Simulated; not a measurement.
# Decaying states in the gap of LuInBr2O2, part 2 of 3

Aim: relax a made-up compound, LuInBr2O2, and see how good a tunnel barrier it would be. It is built by putting In for part of the Lu in the LuBrO structure of space group P4/nmm, with the volume rescaled by atomic radii. The parent structure comes from the Materials Project.

PBE DFT, plane waves, PAW files (the session's first sound run).

So far, gap on the k-mesh (eV): step 3 (band edges) 1.10.

The structure was built from a prototype and need not be the compound's stable phase.

**4. Decaying states in the gap, plane (001), k-mesh 6×6×4**

This step: PBE DFT, plane waves, PAW files; complex bands by layer matching along the plane's normal.

The same crystal is laid in a cell whose first two vectors span the (001) plane (indices of the standard conventional cell, whose axes can be ordered otherwise than in the bulk input). At fixed energy and wavevector in the plane the solver finds all kz, real and complex. A few wavevectors are listed, (0, 0), (-0.5, -0.5) and (0.5, 0) in units of the plane's reciprocal vectors; the slowest state needn't be among them.

File input.yaml:

```yaml
crystal:
  lattice:
    - [3.793425137, 0.0, 0.0]
    - [0.0, 3.793425137, 0.0]
    - [0.0, 0.0, 9.327577147]
  atoms:
    - { symbol: In, position: [0.0, 0.5, 0.3839133993] }
    - { symbol: Lu, position: [0.5, 0.0, 0.6199785296] }
    - { symbol: Br, position: [0.5, 0.0, 0.1993146771] }
    - { symbol: Br, position: [0.0, 0.5, 0.7963063978] }
    - { symbol: O, position: [0.0, 0.0, 0.5002434981] }
    - { symbol: O, position: [0.5, 0.5, 0.5002434981] }
kpoints:
  mp_grid: { grid: [6, 6, 4] }
scf:
  occupations: { method: fixed }
hamiltonian:
  xc: pbe
output:
  eigenvalues: true
  transmission:
    leads: [[0, 0]]
    kpoints: [[0.0, 0.0], [-0.5, -0.5], [0.5, 0.0]]
    e_range: [-1.0, 2.1]
    de: 0.06
```

Run with:

```
dft run input.yaml --threads 2 --pin off --max-ram 4096MiB --backend cpu --events-out ev --progress --plain --runs-dir out
```

Numbers of over 12 decimals in the logs are rounded to 6 here.

The program printed:

```text
[...]
Crystal: 6 atoms, lattice volume = 134.225 Å³
Basis set: ecut = 420 eV, 2639 PW (Γ)
Bands: 39, of which v1, the nominal top of the filled ones, is band 32 counted from 1 (31 counted from 0)
Symmetry: 8 space group operations
[...]
k-points: 30 of 144 (time reversal used)
[...]
SCF iter   1: F=—  HF=-27037.912689 eV  |F-HF|=—  |Δ(HF+E_count)|=         —  Δρ=4.18e-3  dr2=3.17e-2  ethr=1.77e-3  ⟨swp⟩=5.5  Hψ=4680  notcnv=0  defer=132
[...]
SCF iter   8: F=-27037.904413 eV  HF=-27037.904413 eV  |F-HF|=5.02e-8  |Δ(HF+E_count)|=   2.38e-7  Δρ=7.00e-6  dr2=7.86e-8  ethr=1.56e-10  ⟨swp⟩=12.8  Hψ=7977  notcnv=0
SCF 1 converged in 8 iterations: F = -27037.904413 eV  dr2 = 7.86e-8
[...]
transmission: 15 of 45 steps passed
transmission: 30 of 45 steps passed
transmission: 45 of 45 steps passed
SCF converged after 8 iterations
Free energy (F): -27037.904413 eV
[...]
Internal energy: -27037.904413 eV  (E = F + TS)
E sigma→0 (E₀):  -27037.904413 eV
Fermi energy:    5.474834 eV
[...]
--- Band table (eV; the first three rows and the last of 30) ---
  k-point 0: bands = [... 28 lower, 5.0247, 5.0714, 5.1109, 5.1109, 6.9680, 9.5624, 11.2706, 11.6782, ... 3 higher]
  k-point 1: bands = [... 28 lower, 5.0034, 5.0034, 5.1287, 5.1287, 7.1084, 9.6244, 11.0784, 11.6783, ... 3 higher]
  k-point 2: bands = [... 28 lower, 4.9864, 4.9864, 5.1418, 5.1418, 7.2349, 9.6967, 10.8959, 11.6783, ... 3 higher]
  k-point 29: bands = [... 28 lower, 4.2938, 4.7618, 4.8560, 5.4744, 6.5708, 10.2118, 11.9657, 11.9657, ... 3 higher]
--- Transmission ---
  basis      : 129 plane waves across, 15 finite elements along
  points     : 3, as listed
  energies   : 52 from -1.000000 to 2.060000 eV about the Fermi level, 0.060000 eV apart; the leads are filled to 0.547961 eV, and channels, transmission and decay are at 0.560000 eV
  crystal 0  : Br2In1O2Lu1, at the sites [0, 0], period 9.3276 Å: whole cells are its period
    offset         : up to 0.0000 Å between an atom of the period and one for which it stands
    channels       : 0.000000e0 a spin
    conductance    : none, the energies end too early or step too widely for 300 K: set another output.transmission.e_range or a lower de, or, where they end at an eighth of basis.ecutwfc, a higher one
    slowest decay  : 0.2203 /Å at (0.0000, 0.0000)
```

Elapsed: 32 s, on 2 threads of Arm Neoverse V2, shared host; peak memory 0.51 GiB.

Numbers from this step:

```yaml
level_to_which_the_leads_are_filled: 0.5480 eV from the Fermi level
decay_constant_at_the_filling_level_zone_centre: 0.2203 Å⁻¹
decay_constant_at_the_filling_level_slowest_listed_point: 0.2203 Å⁻¹
```

K parallel (0, 0); values up to 1.5 1/Å, a degenerate pair printed once or twice; energies at which all values exceed this have no row. Table of Im kz of the slowest decaying states by energy, zero at the highest filled level on the SCF mesh:

```tsv
energy (eV)	decay 1 (Å⁻¹)	decay 2 (Å⁻¹)	decay 3 (Å⁻¹)	decay 4 (Å⁻¹)
-1.000	0.0917	0.360	0.957	1.12
-0.820	0.423	0.941	1.13	1.38
-0.580	0.303	0.920	1.13	1.36
-0.400	0.0199	0.135	0.904	1.13
-0.220	0.130	0.401	0.887	1.13
0.020	0.181	0.621	0.864	1.12
0.200	0.202	0.717	0.847	1.12
0.380	0.215	0.790	0.829	1.11
0.620	0.221	0.804	0.865	1.10
0.800	0.217	0.785	0.909	1.10
0.980	0.205	0.765	0.944	1.09
1.220	0.171	0.739	0.980	1.07
1.400	0.112	0.718	1.00	1.06
1.580	0.696	1.02	1.05	1.18
1.820	0.104	0.666	1.03	1.04
2.000	0.193	0.643	1.02	1.04
```

K parallel (-0.5, -0.5); values up to 1.5 1/Å, a degenerate pair printed once or twice; energies at which all values exceed this have no row. Im kz of the slowest decaying states against energy, zero at the highest filled level on the SCF mesh:

```tsv
energy (eV)	decay 1 (Å⁻¹)	decay 2 (Å⁻¹)	decay 3 (Å⁻¹)	decay 4 (Å⁻¹)
-1.000	0.305	0.335	0.534	-
-0.820	0.380	0.397	0.464	-
-0.580	0.304	0.407	0.465	-
-0.400	0.414	0.478	0.499	-
-0.220	0.415	0.527	0.541	-
0.020	0.408	0.555	0.589	-
0.200	0.396	0.571	0.614	-
0.380	0.378	0.585	0.634	-
0.620	0.342	0.600	0.654	-
0.800	0.297	0.609	0.667	-
0.980	0.215	0.616	0.679	-
1.220	0.139	0.623	0.692	-
1.400	0.269	0.627	0.701	-
1.580	0.323	0.630	0.710	-
1.820	0.365	0.632	0.723	-
2.000	0.387	0.632	0.733	-
```

K parallel (0.5, 0); values up to 1.5 1/Å, a degenerate pair printed once or twice; energies at which all values exceed this have no row. Im kz of the slowest decaying states against energy, zero at the highest filled level on the SCF mesh:

```tsv
energy (eV)	decay 1 (Å⁻¹)	decay 2 (Å⁻¹)	decay 3 (Å⁻¹)	decay 4 (Å⁻¹)
-1.00	0.191	0.267	0.812	0.941
-0.82	0.0656	0.182	0.753	0.922
-0.70	0.678	0.904	1.15	1.28
-0.52	0.221	0.238	0.614	0.864
-0.40	0.283	0.296	0.726	0.824
-0.22	0.339	0.354	0.696	0.797
-0.10	0.365	0.384	0.626	0.826
0.02	0.386	0.408	0.771	0.847
0.08	0.395	0.419	0.804	0.856
0.20	0.410	0.439	0.848	0.871
0.38	0.430	0.462	0.888	0.890
0.56	0.445	0.482	0.901	0.918
0.68	0.453	0.492	0.908	0.931
0.86	0.464	0.505	0.915	0.947
0.98	0.470	0.512	0.919	0.955
1.16	0.477	0.520	0.923	0.965
1.28	0.480	0.523	0.925	0.970
1.46	0.485	0.526	0.927	0.976
1.58	0.487	0.526	0.927	0.979
1.76	0.489	0.524	0.926	0.982
1.88	0.490	0.521	0.925	0.983
2.06	0.490	0.514	0.923	0.984
```

At the listed wavevectors the last open channel is at -0.34 eV and the next at +1.10 eV on the grid. At +0.56 eV, the grid energy nearest the filling level (the middle of the gap on the SCF mesh), the slowest state at the listed wavevectors decays with κ = 0.220 Å⁻¹, its amplitude falling by e over 4.5 Å. Through 1 nm of this crystal that state's transmission falls by exp(−2 × 0.220 Å⁻¹ × 10 Å) = 0.012.

**5. Complex bands, plane (100), k-mesh 6×4×6**

The same for the (100) plane, at (0, 0) and (-0.5, -0.5), to see how the decay depends on direction.

File input.yaml:

```yaml
crystal:
  lattice:
    - [3.793425137, 0.0, 0.0]
    - [0.0, 9.327577147, 0.0]
    - [0.0, 0.0, 3.793425137]
  atoms:
    - { symbol: In, position: [0.5, 0.3839133993, 0.0] }
    - { symbol: Lu, position: [0.0, 0.6199785296, 0.5] }
    - { symbol: Br, position: [0.0, 0.1993146771, 0.5] }
    - { symbol: Br, position: [0.5, 0.7963063978, 0.0] }
    - { symbol: O, position: [0.0, 0.5002434981, 0.0] }
    - { symbol: O, position: [0.5, 0.5002434981, 0.5] }
kpoints:
  mp_grid: { grid: [6, 4, 6] }
scf:
  occupations: { method: fixed }
hamiltonian:
  xc: pbe
output:
  eigenvalues: true
  transmission:
    leads: [[0, 0]]
    kpoints: [[0.0, 0.0], [-0.5, -0.5]]
    e_range: [-1.0, 2.1]
    de: 0.05
```

The program printed:

```text
[...]
Crystal: 6 atoms, lattice volume = 134.225 Å³
Basis set: ecut = 420 eV, 2639 PW (Γ)
Bands: 39, of which v1, the nominal top of the filled ones, is band 32 counted from 1 (31 counted from 0)
Symmetry: 8 space group operations
[...]
k-points: 30 of 144 (time reversal used)
[...]
SCF iter   1: F=—  HF=-27037.912793 eV  |F-HF|=—  |Δ(HF+E_count)|=         —  Δρ=4.19e-3  dr2=3.18e-2  ethr=1.77e-3  ⟨swp⟩=5.5  Hψ=4673  notcnv=0  defer=134
[...]
SCF iter   8: F=-27037.904413 eV  HF=-27037.904413 eV  |F-HF|=5.20e-8  |Δ(HF+E_count)|=   2.44e-7  Δρ=6.80e-6  dr2=7.61e-8  ethr=1.56e-10  ⟨swp⟩=12.7  Hψ=8020  notcnv=0
SCF 1 converged in 8 iterations: F = -27037.904413 eV  dr2 = 7.61e-8
[...]
transmission: 7 of 14 steps passed
transmission: 14 of 14 steps passed
SCF converged after 8 iterations
Free energy (F): -27037.904413 eV
[...]
Internal energy: -27037.904413 eV  (E = F + TS)
E sigma→0 (E₀):  -27037.904413 eV
Fermi energy:    5.474838 eV
[...]
--- Band table (eV; the first three rows and the last of 30) ---
  k-point 0: bands = [... 28 lower, 5.0247, 5.0714, 5.1109, 5.1109, 6.9680, 9.5624, 11.2706, 11.6782, ... 3 higher]
  k-point 1: bands = [... 28 lower, 4.6113, 4.9595, 5.1122, 5.1451, 7.6861, 10.2085, 11.7620, 11.7744, ... 3 higher]
  k-point 2: bands = [... 28 lower, 4.4758, 4.8979, 4.9792, 5.2654, 8.5106, 10.8990, 11.3944, 11.8506, ... 3 higher]
  k-point 29: bands = [... 28 lower, 4.2938, 4.7618, 4.8560, 5.4744, 6.5708, 10.2118, 11.9657, 11.9657, ... 3 higher]
--- Transmission ---
  basis      : 315 plane waves across, 7 finite elements along
  points     : 2, as listed
[...]
crystal 0  : In1Br2O2Lu1, at the sites [0, 0], period 3.7934 Å: whole cells are its period
[...]
channels       : 0.000000e0 a spin
[...]
slowest decay  : 0.1721 /Å at (0.0000, 0.0000)
```

Elapsed: 2 min, on 2 threads; peak memory 1 GiB.

Numbers from this step:

| Item | Value |
| --- | --- |
| decay constant at the filling level, zone centre | 0.1721 Å⁻¹ |
| decay constant at the filling level, slowest listed point | 0.1721 Å⁻¹ |

K parallel (0, 0); values up to 1.5 1/Å, a degenerate pair printed once or twice; energies at which all values exceed this have no row. The Im kz of the slowest decaying states by energy, zero at the highest filled level on the SCF mesh:

```tsv
energy (eV)	decay 1 (Å⁻¹)	decay 2 (Å⁻¹)	decay 3 (Å⁻¹)	decay 4 (Å⁻¹)
-1.000	0.123	0.258	0.269	0.479
-0.800	0.0188	0.200	0.350	0.413
-0.600	0.215	0.298	0.401	0.494
-0.400	0.0248	0.112	0.154	0.443
-0.200	0.106	0.148	0.300	0.305
0.000	0.142	0.193	0.341	0.381
0.200	0.161	0.225	0.434	0.481
0.400	0.170	0.248	0.474	0.496
0.600	0.172	0.266	0.472	0.505
0.800	0.166	0.280	0.462	0.531
1.000	0.153	0.290	0.456	0.553
1.200	0.127	0.297	0.452	0.571
1.400	0.0766	0.302	0.449	0.582
1.600	0.305	0.446	0.580	0.598
1.800	0.305	0.443	0.576	0.609
2.000	0.303	0.439	0.570	0.618
```

K parallel (0, 0). Table of Re kz of states that move upwards by energy, zero at the highest filled level on the SCF mesh:

```tsv
energy (eV)	channel 1 (Å⁻¹)	channel 2 (Å⁻¹)	channel 3 (Å⁻¹)	channel 4 (Å⁻¹)
-1.000	-0.423	-0.246	0.551	-
-0.800	-0.243	-0.179	-	-
-0.600	-0.669	-0.158	-0.109	-
-0.400	-0.404	-	-	-
-0.200	0.575	-	-	-
0.000	-	-	-	-
0.200	-	-	-	-
0.400	-	-	-	-
0.600	-	-	-	-
0.800	-	-	-	-
1.000	-	-	-	-
1.200	-	-	-	-
1.400	-	-	-	-
1.600	0.0879	-	-	-
1.800	0.159	-	-	-
2.000	0.217	-	-	-
```

K parallel (-0.5, -0.5); values up to 1.5 1/Å, a degenerate pair printed once or twice; energies at which all values exceed this have no row. The Im kz of the slowest decaying states by energy, zero at the highest filled level on the SCF mesh:

```tsv
energy (eV)	decay 1 (Å⁻¹)	decay 2 (Å⁻¹)	decay 3 (Å⁻¹)	decay 4 (Å⁻¹)
-1.00	0.197	0.255	0.589	0.706
-0.85	0.0670	0.208	0.283	0.494
-0.70	0.122	0.132	0.298	0.309
-0.55	0.0635	0.169	0.304	0.447
-0.40	0.140	0.304	0.319	0.513
-0.20	0.193	0.298	0.361	0.573
-0.05	0.104	0.221	0.289	0.387
0.00	0.0216	0.128	0.229	0.285
0.10	0.163	0.164	0.243	0.276
0.25	0.203	0.258	0.261	0.427
0.40	0.233	0.248	0.276	0.318
0.55	0.223	0.256	0.289	0.377
0.70	0.193	0.276	0.300	0.430
0.85	0.155	0.292	0.309	0.477
1.00	0.0987	0.306	0.316	0.487
1.15	0.318	0.323	0.494	0.562
1.30	0.327	0.328	0.500	0.598
1.50	0.332	0.339	0.506	0.637
1.65	0.335	0.346	0.509	0.651
1.80	0.336	0.352	0.510	0.647
1.95	0.337	0.357	0.511	0.643
2.10	0.336	0.361	0.511	0.640
```

K parallel (-0.5, -0.5). Table of Re kz of states that move upwards by energy, zero at the highest filled level on the SCF mesh:

```tsv
energy (eV)	channel 1 (Å⁻¹)	channel 2 (Å⁻¹)	channel 3 (Å⁻¹)	channel 4 (Å⁻¹)	channel 5 (Å⁻¹)
-1.00	-0.585	-0.417	-0.248	0.327	0.444
-0.85	-0.348	-0.179	0.555	-	-
-0.70	-0.283	-0.209	-0.0841	0.367	-
-0.55	-0.266	0.445	-	-	-
-0.40	-0.192	0.506	-	-	-
-0.20	-0.0864	0.602	-	-	-
-0.05	0.717	-	-	-	-
0.00	-	-	-	-	-
0.10	-	-	-	-	-
0.25	-	-	-	-	-
0.40	-	-	-	-	-
0.55	-	-	-	-	-
0.70	-	-	-	-	-
0.85	-	-	-	-	-
1.00	-	-	-	-	-
1.15	-0.752	-	-	-	-
1.30	-0.679	-	-	-	-
1.50	-0.613	-	-	-	-
1.65	-0.571	-	-	-	-
1.80	-0.533	-	-	-	-
1.95	-0.496	-	-	-	-
2.10	-0.461	-	-	-	-
```

At the listed wavevectors the last open channel is at -0.05 eV and the next at +1.10 eV on the grid. At +0.55 eV, the grid energy nearest the filling level (the middle of the gap on the SCF mesh), the slowest state at the listed wavevectors decays with κ = 0.172 Å⁻¹, its amplitude falling by e over 5.8 Å; the first such run, plane (001), gave 0.220 Å⁻¹.

**6. Band edges at another level, cutoff 500 eV**

This step: r2SCAN DFT, plane waves, PAW files.

The edges again with r2SCAN, at the same atoms. Against that run the cutoff is 500 eV against 420.

File input.yaml:

```yaml
crystal:
  lattice:
    - [3.7934251374, 0.0, 0.0]
    - [0.0, 3.7934251374, 0.0]
    - [0.0, 0.0, 9.3275771473]
  atoms:
    - { symbol: In, position: [0.0, 0.5, 0.3839133993] }
    - { symbol: Lu, position: [0.5, 0.0, 0.6199785296] }
    - { symbol: Br, position: [0.5, 0.0, 0.1993146771] }
    - { symbol: Br, position: [0.0, 0.5, 0.7963063978] }
    - { symbol: O, position: [0.0, 0.0, 0.5002434981] }
    - { symbol: O, position: [0.5, 0.5, 0.5002434981] }
kpoints:
  mp_grid: { grid: [6, 6, 4] }
  band_path: { path: [VBM, CBM], npoints: 30 }
scf:
  occupations: { method: fixed }
hamiltonian:
  xc: r2scan
output:
  eigenvalues: true
```

The program printed:

```text
[...]
Crystal: 6 atoms, lattice volume = 134.225 Å³
Basis set: ecut = 500 eV, 3395 PW (Γ), exchange–correlation on 120×120×288 points (64 copies of the dense FFT grid, shifted against one another)
Bands: 39, of which v1, the nominal top of the filled ones, is band 32 counted from 1 (31 counted from 0)
Symmetry: 8 space group operations
[...]
k-points: 30 of 144 (time reversal used)
[...]
SCF iter   1: F=—  HF=-27086.172222 eV  |F-HF|=—  |Δ(HF+E_count)|=         —  Δρ=9.58e-3  dr2=1.29e-1  dr2_τ=1.68e-1  ethr=1.77e-3  ⟨swp⟩=4.6  Hψ=4300  notcnv=0  defer=141
[...]
SCF iter   9: F=-27086.222112 eV  HF=-27086.222112 eV  |F-HF|=2.91e-10  |Δ(HF+E_count)|=   9.41e-8  Δρ=2.54e-6  dr2=9.47e-9  dr2_τ=6.89e-10  ethr=1.56e-10  ⟨swp⟩=10.4  Hψ=4390  notcnv=0
SCF 1 converged in 9 iterations: F = -27086.222112 eV  dr2 = 9.47e-9
[...]
SCF converged after 9 iterations
Free energy (F): -27086.222112 eV
[...]
Internal energy: -27086.222112 eV  (E = F + TS)
E sigma→0 (E₀):  -27086.222112 eV
Fermi energy:    5.111095 eV
[...]
--- Band table (eV; the first three rows and the last of 30) ---
  k-point 0: bands = [... 28 lower, 4.6480, 4.7049, 4.7254, 4.7254, 7.0668, 9.8341, 11.5887, 11.8782, ... 3 higher]
  k-point 1: bands = [... 28 lower, 4.6254, 4.6254, 4.7443, 4.7443, 7.1898, 9.8984, 11.3842, 11.8782, ... 3 higher]
  k-point 2: bands = [... 28 lower, 4.6080, 4.6080, 4.7578, 4.7578, 7.3043, 9.9729, 11.1939, 11.8782, ... 3 higher]
  k-point 29: bands = [... 28 lower, 3.9203, 4.4035, 4.4749, 5.1111, 6.6313, 10.3460, 12.1876, 12.1876, ... 3 higher]
```

The job ended after 71 s (2 threads; peak memory 0.65 GiB; 2.4 min of CPU time).

This step gave:

```
free energy         : -27086.2221 eV
Fermi energy        : 5.111 eV
gap on the k-mesh   : 1.520 eV
gap on path         : 1.520 eV, by band count; negative where bands overlap
direct gap on path  : 1.520 eV
edge places on path : 0, 2.347 1/A along the path
```

Electronic bands along the path, in eV, zero at the Fermi level (highest filled level under fixed occupations); v1 is the highest filled band, c1 the lowest empty one:

```tsv
point	v4	v3	v2	v1	c1	c2	c3	c4
VBM	-1.19	-0.71	-0.64	0.00	1.55	5.22	7.07	7.07
halfway	-0.50	-0.50	-0.36	-0.36	2.17	4.84	6.13	6.77
CBM	-1.19	-0.71	-0.64	0.00	1.52	5.23	7.08	7.08
```

The searched edges give 1.52 eV, as on the mesh.

Between step 3 and this run (r2SCAN and cutoff 500 eV) the value for the gap on the k-mesh moves from 1.10 eV to 1.52 eV.

(Continued in part 3 of 3.)

[Logs are printed without paths, hosts, clocks, repeated set-up lines and the standing remarks that a program may print on its own settings, such as how far it seeks lower states.]

[Hosts, paths, dates, database ids (printed as entryN), source tags and the programs' standing remarks are cut or masked in the printed files.]
